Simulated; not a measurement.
# Simulated STM of Pb(111)-(√3×√3)R30°-Ce surface alloy, part 2 of 3

What would an STM show on Pb(111)-(√3×√3)R30°-Ce surface alloy at several biases?

Plane-wave DFT, r2SCAN, built-in PAW (the session's first sound run).

So far, work function, upper face (eV): step 2 (relaxing the slab) 3.17.

**3. Images and spectra**

This step: plane-wave DFT, r2SCAN, built-in PAW; Tersoff-Hamann images.

In the Tersoff-Hamann model the current follows the density of the states between the Fermi level and the bias, at the tip's place. That density is a faint tail, so the mesh is dense, empty bands are added and converged tightly, and narrow windows give the spectrum.

Input file input.yaml:

```yaml
crystal:
  lattice:
    - [6.0624871134, 0.0, 0.0]
    - [3.0312435567, 5.2502678503, 0.0]
    - [0.0, 0.0, 26.8016514975]
  atoms:
    - { symbol: Pb, position: [0.0, 0.0, 0.3171446357] }
    - { symbol: Pb, position: [0.3333333333, 0.3333333333, 0.3171446357] }
    - { symbol: Pb, position: [0.6666666667, 0.6666666667, 0.3171446357] }
    - { symbol: Pb, position: [1.7e-09, 0.6666666667, 0.4237755212] }
    - { symbol: Pb, position: [0.3333333317, 1.7e-09, 0.4237755212] }
    - { symbol: Pb, position: [0.6666666667, 0.3333333317, 0.4237755212] }
    - { symbol: Pb, position: [0.0076835159, 0.3256570047, 0.5366488922] }
    - { symbol: Pb, position: [0.3256570047, 0.6666594794, 0.5366488922] }
    - { symbol: Pb, position: [0.6666594794, 0.0076835159, 0.5366488922] }
    - { symbol: Pb, position: [0.0, 0.0, 0.6394222654] }
    - { symbol: Pb, position: [0.3333333333, 0.3333333333, 0.6394264053] }
    - { symbol: Ce, position: [0.6666666667, 0.6666666667, 0.6358005928] }
kpoints:
  mp_grid: { grid: [12, 12, 1] }
hamiltonian:
  xc: r2scan
scf:
  occupations: { method: fermi_dirac, width: 0.05 }
  convergence: { dr2_threshold: 1.0e-09 }
  n_extra_bands: 25
efield:
  axis: 3
  dipole_correction: true
  ramp_position: 0.97
  ramp_width: 0.06
output:
  band_densities:
    - { e_range: [-0.2, 0] }
    - { e_range: [-0.7, 0] }
    - { e_range: [-1.5, 0] }
    - { e_range: [0, 0.2] }
    - { e_range: [0, 0.7] }
    - { e_range: [0, 1.5] }
    - { e_range: [-2.0, -1.8] }
    - { e_range: [-1.8, -1.6] }
    - { e_range: [-1.6, -1.4] }
    - { e_range: [-1.4, -1.2] }
    - { e_range: [-1.2, -1.0] }
    - { e_range: [-1.0, -0.8] }
    - { e_range: [-0.8, -0.6] }
    - { e_range: [-0.6, -0.4] }
    - { e_range: [-0.4, -0.2] }
    - { e_range: [0.2, 0.4] }
    - { e_range: [0.4, 0.6] }
    - { e_range: [0.6, 0.8] }
    - { e_range: [0.8, 1.0] }
    - { e_range: [1.0, 1.2] }
    - { e_range: [1.2, 1.4] }
    - { e_range: [1.4, 1.6] }
    - { e_range: [1.6, 1.8] }
    - { e_range: [1.8, 2.0] }
  band_residual_tolerance: 0.0001
  dos: { projected: true, e_range: [-5, 4] }
  write_potential: true
  write_density: true
  volumetric_format: npy
```

Command:

```
> dft run input.yaml --threads 8 --pin off --max-ram 12288MiB --backend cpu --events-out ev --progress --plain --runs-dir out
```

Numbers of over 12 decimals in the logs are rounded to 6 here.

The log of the run:

```text
Warning: the atoms were moved onto the symmetric positions of the space group found under crystal.symmetry.tolerance 1.0e-5 (fractional; no operation is sought that the atoms, as they stand in a round, miss by more than twice it, and no atom is moved by as much as it), and the run uses the moved positions. Before a round's move an operation carried an atom to 1.11e-4 Å from where it should land, the largest such dist [...]
Ce: projections on atomic orbitals take those of the free atom [Kr 4d10] 4f1 5s2 5p6 5d1 6s2, of charge +0.00 (hamiltonian.pseudopotentials.projection_atoms); the dataset's partial waves leave at most 1.4e-5 of an orbital's norm unspanned inside its sphere
[...]
Crystal: 12 atoms, lattice volume = 853.088 Å³
Basis set: ecut = 500 eV, 21649 PW (Γ), exchange–correlation on 180×180×800 points (64 copies of the dense FFT grid, shifted against one another)
Bands: 108, of which v1, the nominal top of the filled ones, is band 83 counted from 1 (82 counted from 0)
Symmetry: 6 space group operations
[...]
k-points: 19 of 144 (time reversal used)
[...]
SCF iter   1: F=—  HF=-137718.957970 eV  |F-HF|=—  |Δ(HF+E_count)|=         —  Δρ=1.07e-2  dr2=1.10e1  dr2_τ=3.96e-2  ethr=3.10e-3  p=0.000 e·Å  D=1.74e-9 V/Å  ΔV_dip=-0.00 eV  dr2_dipole=2.98e0  V_vac-E_F(+/−)=5.34/5.34 eV  ⟨swp⟩=6.9  Hψ=8313  notcnv=0  defer=37
[...]
SCF iter  17: F=-137718.182803 eV  HF=-137718.182803 eV  |F-HF|=1.16e-10  |Δ(HF+E_count)|=  3.78e-10  Δρ=1.07e-7  dr2=1.86e-10  dr2_τ=1.39e-12  ethr=1.00e-12  p=0.117 e·Å  D=2.47e-2 V/Å  ΔV_dip=-0.66 eV  dr2_dipole=3.46e-11  V_vac-E_F(+/−)=3.13/3.79 eV  ⟨swp⟩=14.5  Hψ=10352  notcnv=0
SCF 1 converged in 17 iterations: F = -137718.182803 eV  dr2 = 1.86e-10
[...]
NSCF: frozen V_eff on 9 k-points
[...]
SCF converged after 17 iterations
Free energy (F): -137718.182803 eV
[...]
Internal energy: -137718.057685 eV  (E = F + TS)
E sigma→0 (E₀):  -137718.120244 eV
Entropy (-TS):   -0.125118 eV (-10.426 meV/atom)
Fermi energy:    2.830067 eV
Dipole field:    D = 0.024711 V/Å  (p = 0.116500 e·Å, saw-weighted, corrected)
Work function:   Φ+ = 3.1306 eV   Φ− = 3.7929 eV
[...]
--- Band table (eV; the first three rows and the last of 19) ---
  k-point 0: bands = [... 79 lower, 1.2361, 1.6497, 1.7009, 1.7009, 1.8127, 2.2951, 2.2951, 2.9796, ... 21 higher]
  k-point 1: bands = [... 79 lower, 1.2743, 1.4363, 1.6884, 1.9182, 2.1208, 2.5774, 2.7547, 2.9751, ... 21 higher]
  k-point 2: bands = [... 79 lower, 1.5301, 1.7219, 2.1460, 2.3929, 2.6706, 2.9164, 2.9790, 3.0014, ... 21 higher]
  k-point 18: bands = [... 79 lower, 2.1568, 2.2325, 2.2325, 2.8036, 2.8440, 2.8440, 2.9442, 3.1713, ... 21 higher]
--- Band densities, each state counted as filled ---
  window                                       electrons  max residual (eV)  cut levels
  e_range: [-0.2, 0]                            1.652778             2.5e-6           0
  e_range: [-0.7, 0]                            5.347222             2.9e-6           0
  e_range: [-1.5, 0]                           11.125000             2.9e-6           0
  e_range: [0, 0.2]                             4.819444             1.0e-5           0
  e_range: [0, 0.7]                            17.194444             4.0e-5           0
  e_range: [0, 1.5]                            25.638889             4.0e-5           0
  e_range: [-2, -1.8]                           1.194444             4.5e-7           0
  e_range: [-1.8, -1.6]                         1.625000             6.1e-7           0
  e_range: [-1.6, -1.4]                         0.791667             5.5e-7           0
  e_range: [-1.4, -1.2]                         1.597222             1.3e-6           0
  e_range: [-1.2, -1]                           2.055556             2.2e-6           0
  e_range: [-1, -0.8]                           0.875000             1.5e-6           0
  e_range: [-0.8, -0.6]                         1.611111             1.6e-6           0
  e_range: [-0.6, -0.4]                         1.375000             2.3e-6           0
  e_range: [-0.4, -0.2]                         1.625000             2.9e-6           0
  e_range: [0.2, 0.4]                           4.805556             1.4e-5           0
  e_range: [0.4, 0.6]                           4.680556             3.5e-5           0
  e_range: [0.6, 0.8]                           4.027778             4.2e-5           0
  e_range: [0.8, 1]                             2.541667             2.4e-5           0
  e_range: [1, 1.2]                             2.083333             2.4e-5           0
  e_range: [1.2, 1.4]                           1.736111             2.4e-5           0
  e_range: [1.4, 1.6]                           2.180556             2.5e-5           0
  e_range: [1.6, 1.8]                           1.166667             2.6e-5           0
  e_range: [1.8, 2]                             1.319444             2.7e-5           0
```

Run time: 4.5 min. Hardware: 8 threads of Arm Neoverse N1, shared host; peak memory 6.7 GiB.

Numbers from this step:

| Item | Value |
| --- | --- |
| energy at zero smearing | -137718.1202 eV |
| work function, upper face | 3.131 eV |
| work function, lower face | 3.793 eV |
| dipole along the normal | 0.1165 e·Å |
| decay constant at -0.2 V | 0.9387 Å⁻¹ |
| decay constant at -0.7 V | 1.045 Å⁻¹ |
| decay constant at -1.5 V | 1.075 Å⁻¹ |
| decay constant at +0.2 V | 0.9457 Å⁻¹ |
| decay constant at +0.7 V | 0.8494 Å⁻¹ |
| decay constant at +1.5 V | 0.7867 Å⁻¹ |
| step between the vacuum levels | -0.6623 eV |

Tip height over the top atom over a1 and a2. Constant current at the density 1.651e-04 e/Å^3, sample bias +0.2 V.

Values in Å, 12 rows by 16 columns, each cell a mean:
```
3.09 3.09 3.07 3.04 3.02 3.02 3.02 3.01 3.00 2.97 2.95 2.95 2.98 3.02 3.06 3.08
3.06 3.06 3.05 3.04 3.02 3.02 3.01 3.00 2.98 2.96 2.94 2.95 2.98 3.01 3.04 3.06
3.02 3.01 3.00 2.99 2.99 2.98 2.98 2.97 2.95 2.92 2.90 2.93 2.97 3.00 3.02 3.03
3.01 2.99 2.96 2.95 2.95 2.95 2.95 2.95 2.92 2.88 2.85 2.88 2.94 2.99 3.02 3.02
3.01 3.00 2.98 2.96 2.95 2.95 2.95 2.95 2.95 2.91 2.87 2.86 2.91 2.96 3.00 3.02
3.02 3.03 3.03 3.02 3.01 3.00 3.00 2.99 2.99 2.98 2.96 2.93 2.92 2.94 2.97 3.00
2.99 3.02 3.05 3.06 3.07 3.06 3.05 3.03 3.02 3.01 3.01 2.99 2.97 2.95 2.95 2.97
2.95 2.98 3.02 3.06 3.08 3.09 3.08 3.06 3.03 3.02 3.01 3.02 3.01 2.99 2.96 2.95
2.95 2.94 2.97 3.02 3.06 3.09 3.09 3.06 3.03 3.00 2.99 3.00 3.02 3.02 3.00 2.97
3.00 2.96 2.95 2.97 3.01 3.05 3.07 3.05 3.02 2.98 2.96 2.98 3.01 3.04 3.05 3.03
3.06 3.03 2.99 2.97 2.99 3.02 3.04 3.03 3.01 2.97 2.94 2.95 3.00 3.04 3.07 3.07
3.09 3.08 3.04 3.02 3.00 3.01 3.02 3.02 3.00 2.96 2.94 2.95 2.99 3.03 3.07 3.09
```
Columns: a1 from 0 to 0.978; rows upwards: a2 from 0 to 0.978.

Tip height over the top atom over a1 and a2. Constant current at the density 8.211e-05 e/Å^3, sample bias -0.2 V.

Values in Å, 12 rows by 16 columns, each cell a mean:
```
2.90 2.91 2.93 2.95 2.98 3.00 3.02 3.05 3.06 3.06 3.04 3.02 2.99 2.96 2.93 2.91
2.91 2.90 2.93 2.96 3.00 3.03 3.06 3.09 3.11 3.12 3.10 3.08 3.05 3.02 2.98 2.94
2.93 2.90 2.90 2.94 2.99 3.04 3.07 3.11 3.14 3.17 3.16 3.14 3.10 3.06 3.01 2.97
2.95 2.91 2.88 2.90 2.95 3.01 3.06 3.11 3.15 3.19 3.20 3.19 3.15 3.10 3.05 3.00
2.99 2.94 2.89 2.89 2.92 2.98 3.03 3.08 3.12 3.16 3.19 3.19 3.17 3.13 3.08 3.03
3.02 2.98 2.93 2.90 2.91 2.94 2.99 3.03 3.07 3.11 3.14 3.16 3.15 3.13 3.09 3.06
3.03 3.00 2.96 2.92 2.91 2.92 2.95 2.99 3.01 3.04 3.07 3.09 3.11 3.10 3.08 3.05
3.01 2.98 2.95 2.93 2.91 2.90 2.91 2.93 2.95 2.97 3.00 3.02 3.05 3.05 3.05 3.03
2.97 2.94 2.92 2.91 2.90 2.90 2.90 2.91 2.91 2.91 2.92 2.95 2.98 3.00 3.01 2.99
2.94 2.91 2.89 2.88 2.90 2.92 2.93 2.93 2.91 2.89 2.88 2.89 2.92 2.95 2.96 2.95
2.91 2.90 2.89 2.89 2.91 2.94 2.97 2.98 2.97 2.94 2.91 2.90 2.89 2.91 2.92 2.92
2.90 2.90 2.91 2.93 2.94 2.97 3.00 3.02 3.03 3.01 2.99 2.96 2.94 2.92 2.91 2.90
```
Columns: a1 from 0 to 0.978; rows upwards: a2 from 0 to 0.978.

Tip height over the top atom over a1 and a2. Constant current at the density 8.265e-04 e/Å^3, sample bias -1.5 V.

Ten even steps from '0' (2.59 Å) to '9' (3.16 Å):
```
99998876665556666788999
99998876655444556678899
99998876554333445667889
89998876543322234456788
88888876543211112345678
78888876643210001234567
77788776654210000123566
67778777654310000013456
67778877665421000012356
67788888766432100012345
67788888876543211112345
67788999887654332223445
67789999988765543334456
67789999998876655444556
67789999999887666555666
77788999999987776666666
77788899999988777777777
87778889999988877788888
88888888999888878888888
98888788888888878889999
99988777777777778889999
99988777777777777889999
99998876666666667788999
```
Columns: a1 from 0 to 0.978; rows upwards: a2 from 0 to 0.978.

Tip height over the top atom over a1 and a2. Constant current at the density 1.129e-05 e/Å^3, sample bias -1.5 V.

Values in Å, 12 rows by 16 columns, each cell a mean:
```
5.07 5.07 5.06 5.04 5.01 4.99 4.97 4.95 4.95 4.95 4.97 4.99 5.01 5.04 5.06 5.07
5.06 5.06 5.05 5.04 5.01 4.98 4.94 4.91 4.90 4.89 4.91 4.93 4.97 5.00 5.03 5.05
5.04 5.05 5.05 5.04 5.01 4.98 4.94 4.89 4.86 4.84 4.85 4.87 4.91 4.95 4.99 5.02
5.01 5.03 5.04 5.04 5.02 4.99 4.96 4.90 4.86 4.82 4.81 4.82 4.86 4.90 4.95 4.99
4.99 5.02 5.04 5.04 5.04 5.02 4.98 4.94 4.89 4.85 4.82 4.82 4.84 4.87 4.92 4.96
4.98 5.01 5.04 5.05 5.05 5.04 5.02 4.98 4.94 4.90 4.87 4.85 4.85 4.88 4.92 4.95
4.99 5.01 5.04 5.06 5.06 5.06 5.05 5.02 4.99 4.96 4.93 4.91 4.90 4.91 4.93 4.96
5.00 5.02 5.04 5.06 5.07 5.07 5.07 5.05 5.03 5.01 4.99 4.97 4.96 4.96 4.97 4.98
5.02 5.03 5.04 5.05 5.06 5.07 5.07 5.06 5.05 5.04 5.02 5.01 5.01 5.00 5.01 5.01
5.04 5.04 5.04 5.05 5.05 5.05 5.05 5.05 5.05 5.05 5.04 5.04 5.04 5.04 5.04 5.04
5.06 5.06 5.05 5.04 5.03 5.03 5.03 5.03 5.03 5.03 5.04 5.04 5.05 5.06 5.06 5.06
5.07 5.07 5.05 5.04 5.02 5.00 4.99 4.99 4.99 4.99 5.01 5.02 5.04 5.05 5.07 5.07
```
Columns: a1 from 0 to 0.978; rows upwards: a2 from 0 to 0.978.

Density over a1 and a2. Constant height 5 Å over the top atom, sample bias +0.7 V.

Values in units of 1e-5 e/Å³, 12 rows by 16 columns, each cell a mean:
```
3.3 3.3 3.4 3.5 3.6 3.8 3.9 4.0 4.0 4.0 3.9 3.8 3.7 3.5 3.4 3.3
3.4 3.4 3.4 3.5 3.7 3.9 4.0 4.2 4.3 4.3 4.3 4.1 4.0 3.8 3.6 3.4
3.5 3.4 3.4 3.5 3.7 3.9 4.1 4.3 4.4 4.5 4.5 4.4 4.2 4.0 3.8 3.6
3.6 3.5 3.4 3.5 3.6 3.8 4.0 4.3 4.4 4.6 4.6 4.6 4.4 4.3 4.0 3.8
3.8 3.6 3.5 3.4 3.5 3.7 3.9 4.1 4.3 4.5 4.6 4.6 4.5 4.4 4.2 3.9
3.8 3.7 3.5 3.4 3.4 3.5 3.7 3.9 4.1 4.3 4.4 4.5 4.5 4.4 4.2 4.0
3.8 3.7 3.5 3.4 3.3 3.4 3.5 3.6 3.8 4.0 4.1 4.2 4.3 4.2 4.1 4.0
3.8 3.6 3.5 3.4 3.3 3.3 3.3 3.4 3.5 3.7 3.8 3.9 4.0 4.0 3.9 3.9
3.6 3.6 3.5 3.4 3.3 3.3 3.3 3.4 3.4 3.5 3.6 3.6 3.7 3.7 3.7 3.7
3.5 3.5 3.4 3.4 3.4 3.4 3.4 3.4 3.4 3.4 3.4 3.5 3.5 3.5 3.5 3.5
3.4 3.4 3.4 3.5 3.5 3.5 3.6 3.6 3.6 3.5 3.5 3.5 3.4 3.4 3.4 3.4
3.3 3.3 3.4 3.5 3.6 3.7 3.8 3.8 3.8 3.8 3.7 3.6 3.5 3.4 3.3 3.3
```
Columns: a1 from 0 to 0.978; rows upwards: a2 from 0 to 0.978.

Local density of states 4 A over the top atom against energy, zero at the Fermi level; values in e/(Å³ eV):

```
energy (eV)  mean over the cell  over Ce (atom 12)  over Pb (atom 10)
      -1.90              1.5e-5             1.5e-5             1.4e-5
      -1.70              3.6e-5             2.4e-5             4.2e-5
      -1.50              2.2e-5             1.8e-5             2.4e-5
      -1.30              1.1e-4             5.5e-5             1.5e-4
      -1.10              1.0e-4             3.1e-5             1.4e-4
      -0.90              3.5e-5             9.7e-6             5.7e-5
      -0.70              6.8e-5             2.1e-5             9.3e-5
      -0.50              6.8e-5             3.2e-5             8.4e-5
      -0.30              3.7e-5             3.6e-5             3.7e-5
      -0.10              6.4e-5             8.7e-5             5.3e-5
       0.10              1.3e-4             9.1e-5             1.5e-4
       0.30              1.2e-4             1.0e-4             9.4e-5
       0.50              2.8e-4             4.7e-4             2.1e-4
       0.70              9.0e-4            0.00127             7.5e-4
       0.90              6.1e-4             8.1e-4             4.9e-4
       1.10              5.1e-4             6.8e-4             4.1e-4
       1.30              9.4e-4            0.00162             6.6e-4
       1.50             0.00150            0.00334             7.6e-4
       1.70              7.8e-4            0.00181             3.7e-4
       1.90              5.7e-4            0.00115             3.6e-4
```

States from 0 to 1.5 eV. Planar mean of the window's density against height over the top atom:

```
height over the top atom (Å)  planar mean of the window's density (e/Å³)
                        1.50                                      0.0302
                        1.75                                      0.0219
                        2.00                                      0.0158
                        2.25                                      0.0112
                        2.50                                     0.00795
                        2.75                                     0.00557
                        3.00                                     0.00387
                        3.25                                     0.00266
                        3.50                                     0.00182
                        3.75                                     0.00124
                        4.00                                      8.3e-4
                        4.25                                      5.6e-4
                        4.50                                      3.8e-4
                        4.75                                      2.5e-4
                        5.00                                      1.7e-4
                        5.25                                      1.1e-4
                        5.50                                      7.4e-5
                        5.75                                      4.9e-5
                        6.00                                      3.3e-5
                        6.25                                      2.2e-5
                        6.50                                      1.4e-5
                        6.75                                      9.6e-6
                        7.00                                      6.4e-6
                        7.25                                      4.3e-6
```

Projected DOS per atom over height of the atomic layer and energy from the Fermi level. Layers: Pb3 Pb3 Pb3 CePb2 from below.

Ten even steps from '_' (0.0 states/eV) to '@' (7.3 states/eV), each cell a mean:
```
__..____
....__..
....__..
....__..
..____..
______..
______..
..____--
______@@
______++
______..
________
..____..
________
________
__....__
________
________
________
________
________
________
```
Columns: height of the atomic layer (Å) from 8.5 to 17.1 (not evenly spaced); rows upwards: energy from the Fermi level (eV) from -4.97 to 3.85.

Band density in the ca plane at fractional y = 0.667, with atoms of Pb and Ce within 0.2 Å of it.

Ten steps, logarithmic in the rise over the least value, from '0' (0.00 Å⁻³) to '9' (0.56 Å⁻³), each cell a mean:
```
00000000001100000000000011111000000000000000
00000000000001000001111111211000000000000000
00001100000000000001111112321000000000000000
10000110000000000001122236753100000000000000
00110111000000000001122359974210000000000000
01110111000000000001122369984210000000000000
10000110000000000011122357753100000000000000
00000100000000000001122333421000000000000000
00000000000000011000122221211000000000000000
00000000000000111012111111111000000000000000
00000000000000111112111111110000000000000000
00000000000000111111000000000000000000000000
00000000001000011111000000000000000000000000
00000000110000001111000000000000000000000000
00000000100000000111000000110000000000000000
00000000011100000000000001111000000000000000
```
Columns run along c (16.0 Å, from fractional 0.29 to 0.88 of the cell), rows up along a (6.1 Å). Atoms in or near the plane, at fractional coordinates: Pb at (0.32, 0.67), Pb at (0.42, 0.00), Pb at (0.54, 0.33), Ce at (0.64, 0.67).

Band density in the ca plane at fractional y = 0.667, with atoms of Pb and Ce within 0.2 Å of it.

Ten steps, logarithmic in the rise over the least value, from '0' (0.00 × 1e-1 Å⁻³) to '9' (7.94 × 1e-1 Å⁻³), each cell a mean:
```
11111111112212111111111112222110000000000000
11211111111122111112222123332110000000000000
22222221111111111122222223432100000000000000
21111222111111111122333346753210000000000000
22331222111110011122333469975310000000000000
22331222111100011122333469985310000000000000
21211222111111111122333467764210000000000000
22212211111111111122333444432110000000000000
12221111111111111111233333322100000000000000
11111110011111122123223222222110000000000000
11111100011111222233212222221110000000000000
11111111111111223232111111121110000000000000
11111111111111123322111111111110000000000000
11111111111111122332211011121110000000000000
11111111111111111222111111222110000000000000
11111111122211111111111112222110000000000000
```
Columns run along c (16.0 Å, from fractional 0.29 to 0.88 of the cell), rows up along a (6.1 Å). Atoms in or near the plane, at fractional coordinates: Pb at (0.32, 0.67), Pb at (0.42, 0.00), Pb at (0.54, 0.33), Ce at (0.64, 0.67).

Band density in the ca plane at fractional y = 0.667, with atoms of Pb and Ce within 0.2 Å of it.

Ten steps, logarithmic in the rise over the least value, from '0' (0.00 × 1e-1 Å⁻³) to '9' (8.56 × 1e-1 Å⁻³), each cell a mean:
```
22222222233333211122222223332211000000000000
23333322222333211122232233332211000000000000
33333333333332211223333334543210000000000000
43222333322222111223333446754210000000000000
33443343322211111223334469985320000000000000
33443343322211111223334469985320000000000000
43332333322221111233344467764310000000000000
33333333222221122233444444443210000000000000
33333222222222223322344443332211000000000000
22222222222222233334333333332211000000000000
22222221122212234344323333332211000000000000
22222222222222244343222222222211000000000000
22222222223322234433222222222211000000000000
22222222223333233443222222222211000000000000
22222222223333222332222222332211000000000000
22222222233333222222222223332211000000000000
```
Columns run along c (16.0 Å, from fractional 0.29 to 0.88 of the cell), rows up along a (6.1 Å). Atoms in or near the plane, at fractional coordinates: Pb at (0.32, 0.67), Pb at (0.42, 0.00), Pb at (0.54, 0.33), Ce at (0.64, 0.67).

By hand: a state at energy E under a flat barrier decays with κ = 0.512 √(barrier in eV) Å⁻¹. For the window at +0.2 V the mean barrier is 3.13 − (+0.10) = 3.03 eV, so κ = 0.89 Å⁻¹ for states at the zone centre; the fit gives 0.95 Å⁻¹. It is larger, as for states with momentum along the surface, which decay faster.

Over the biases and setpoints the corrugation runs from 0.049 to 0.64 Å.

(Part 2 of 3 ends here.)

[Logs are printed without paths, hosts, clocks, repeated set-up lines and the standing remarks that a program may print on its own settings, such as how far it seeks lower states.]

[Hosts, paths, dates, database ids (printed as entryN), source tags and the programs' standing remarks are cut or masked in the printed files.]
